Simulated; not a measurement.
# 1 ML Co on Ta(110), 1 substrate layers: which magnetic order is lowest

Aim: find out whether 1 ML Co on Ta(110), 1 substrate layers carries moments, and which collinear order costs least.

Method: LDA; plane-wave spin-polarised DFT, collinear, PAW, self-consistent single point; PAW set soft_1.

Report form: the programs' logs are mostly left out.

### 1. The structure

The cell holds 2 atoms: 1 Ta and 1 Co. Cell: a = 2.860 Å, b = 2.860 Å, c = 16.111 Å, α = 90.0°, β = 90.0°, γ = 109.5°. pseudomorphic film on a typed substrate lattice, hard-sphere layer spacings, unrelaxed, 14 A of vacuum. Vacuum lies along c.

### 2. Start 1: ferro +

A self-consistent run from these starting moments shows which magnetic state they lead to.

All moments start parallel, the simplest order.

The input, input.yaml:

```yaml
crystal:
  lattice:
    - [1.65128, -2.335263, 0.0]
    - [1.65128, 2.335263, 0.0]
    - [0.0, 0.0, 16.110911]
  atoms:
    - { symbol: Ta, position: [0.0, 0.0, 0.434488] }
    - { symbol: Co, position: [0.5, 0.5, 0.565512], spin: 2.0 }
magnetization:
  spin_polarized: true
kpoints:
  mp_grid: { grid: [14, 14, 1] }
hamiltonian:
  xc: lda
  pseudopotentials: { kind: paw, paw: { folder: soft_1 }, xc_functional: pbe }
scf:
  occupations: { method: fermi_dirac, width: 0.15 }
  lower_state_search: "off"
checkpoint:
  write: ground.run
  compress: false
  write_wavefunctions: false
  write_every: 100000
```

The run is started by

```console
> dft run input.yaml --threads 4 --pin off --max-ram 8192MiB --backend cpu --events-out ev --progress --plain --runs-dir out
```

The job ended after 16 s (4 threads of Arm Neoverse V2, shared host; peak memory 0.51 GiB; 60 s of CPU time).

Site moment by atom:

```
atom  site moment (μB)
 Ta1             -0.01
 Co2              1.55
```

The run ends ferromagnetic, with moments up to 1.55 μB.

### 3. Start 2: antiferro q=(1/2,1/2,0) +−

Wavevectors q are in fractions of the reciprocal vectors of the first cell as typed.

Opposed moments come next; the k mesh has the same density, so that energies compare.

The cell is doubled to 4 atoms to hold this order.

input.yaml, the sections that differ from step 2:

```yaml
crystal:
  lattice:
    - [3.30256, -4.670526, 0.0]
    - [3.30256, 0.0, 0.0]
    - [0.0, 0.0, 16.110911]
  atoms:
    - { symbol: Ta, position: [0.0, 0.0, 0.434488] }
    - { symbol: Ta, position: [0.5, 0.0, 0.434488] }
    - { symbol: Co, position: [0.0, 0.5, 0.565512], spin: 2.0 }
    - { symbol: Co, position: [0.5, 0.5, 0.565512], spin: -2.0 }
kpoints:
  mp_grid: { grid: [7, 14, 1] }
# magnetization, hamiltonian, scf, checkpoint: as in step 2
```

Elapsed: 19 s, on 4 threads; peak memory 0.74 GiB; 70 s of CPU time.

Site moment by atom:

```
atom  site moment (μB)
 Ta1             -0.09
 Ta2              0.09
 Co3              1.27
 Co4             -1.27
```

The run ends antiferromagnetic, with moments up to 1.27 μB, 40.1 meV an atom above the first run in free energy.

### 4. Order 3, typed as antiferro q=(0,1/2,0) +−

The density is converged from the given moments; the state reached depends on that start.

The cell is doubled to 4 atoms to hold this order.

This run holds the same structure in another cell (a 5.720 → 2.860 Å, b 3.303 → 5.720 Å, γ 54.7 → 109.5°).

input.yaml, the sections that differ from step 3:

```yaml
crystal:
  lattice:
    - [1.65128, -2.335263, 0.0]
    - [3.30256, 4.670526, 0.0]
    - [0.0, 0.0, 16.110911]
  atoms:
    - { symbol: Ta, position: [0.0, 0.0, 0.434488] }
    - { symbol: Ta, position: [0.0, 0.5, 0.434488] }
    - { symbol: Co, position: [0.5, 0.25, 0.565512], spin: 2.0 }
    - { symbol: Co, position: [0.5, 0.75, 0.565512], spin: -2.0 }
kpoints:
  mp_grid: { grid: [14, 7, 1] }
# magnetization, hamiltonian, scf, checkpoint: as in step 3
```

Wall time 26 s (4 threads); peak memory 0.88 GiB.

Site moment by atom:

```
atom  site moment (μB)
 Ta1              0.00
 Ta2              0.00
 Co3              1.46
 Co4             -1.46
```

The run ends antiferromagnetic, with moments up to 1.46 μB, 24.2 meV an atom above the first run in free energy.

### 5. Energies of the orders

Lowest of the starts tried; no proof of the ground state. Ranking, by row:

```
               typed order        final state  order kept  energy over the lowest (meV an atom)  energy (meV a magnetic atom)  largest moment (μB)  net moment (μB a cell)  atoms
                   ferro +      ferromagnetic         yes                                     0                             0                 1.55                   1.508      2
  antiferro q=(0,1/2,0) +-  antiferromagnetic         yes                                 24.24                         48.48                1.455                       0      4
antiferro q=(1/2,1/2,0) +-  antiferromagnetic         yes                                 40.08                         80.16                1.266                       0      4
```

### 6. Check by the couplings

Couplings from a run on the lowest state (constrained moments), for some of the shells:

```
 pair  distance (Å)  mean J (meV)  range within the shell (meV)
Co–Co          2.86          11.1                             0
Co–Co          3.30         -1.82                             0
Co–Co          4.67          1.93                             0
Co–Co          5.48          1.14                             0
Co–Co          5.72        -0.305                             0
```

With E = −Σ J e·e over ordered pairs, summed pair by pair out to 6.61 Å, the orders cost (meV a magnetic atom):

```
               typed order  self-consistent  from the couplings
                   ferro +              0.0                 0.0
  antiferro q=(0,1/2,0) +-             48.5                49.6
antiferro q=(1/2,1/2,0) +-             80.2                98.2
```

### 7. Results

```json
{
 "lowest state found": "ferromagnetic (typed ferro +)",
 "largest site moment in that state": "1.55 μB",
 "net moment a cell in that state": "1.51 μB",
 "next state": "antiferromagnetic, 48.5 meV a magnetic atom higher"
}
```

What this shows: Of the runs that finished, the ferromagnetic state from the start «ferro +» lies lowest, with moments up to 1.55 μB, 48 meV a magnetic atom below the next, an antiferromagnetic state. The couplings rank the orders as the self-consistent runs do; the largest miss is 18.0 meV, on an order at 80.2 meV. These are free energies at a smearing of 0.15 eV.

What this leaves open: Only free energies at a smearing of 0.15 eV are compared; with states at the Fermi level the differences shift at zero width. Only the starts of this study were tried, which is no proof of the ground state: further patterns and wavevectors are not in the ranking. The program's own search for lower states was off in the run that this rests on.

[Logs and program files are shortened in this print: banners, set-up blocks, solver, clock and traceback lines can be left out without a mark of their own.]

[Logs are printed without paths, hosts, clocks, repeated set-up lines and the standing remarks that a program may print on its own settings, such as how far it seeks lower states.]

[Hosts, paths, dates, database ids (printed as entryN), source tags and the programs' standing remarks are cut or masked in the printed files.]

[Where a cell is said to come from a database of computed structures, the database is the Materials Project.]
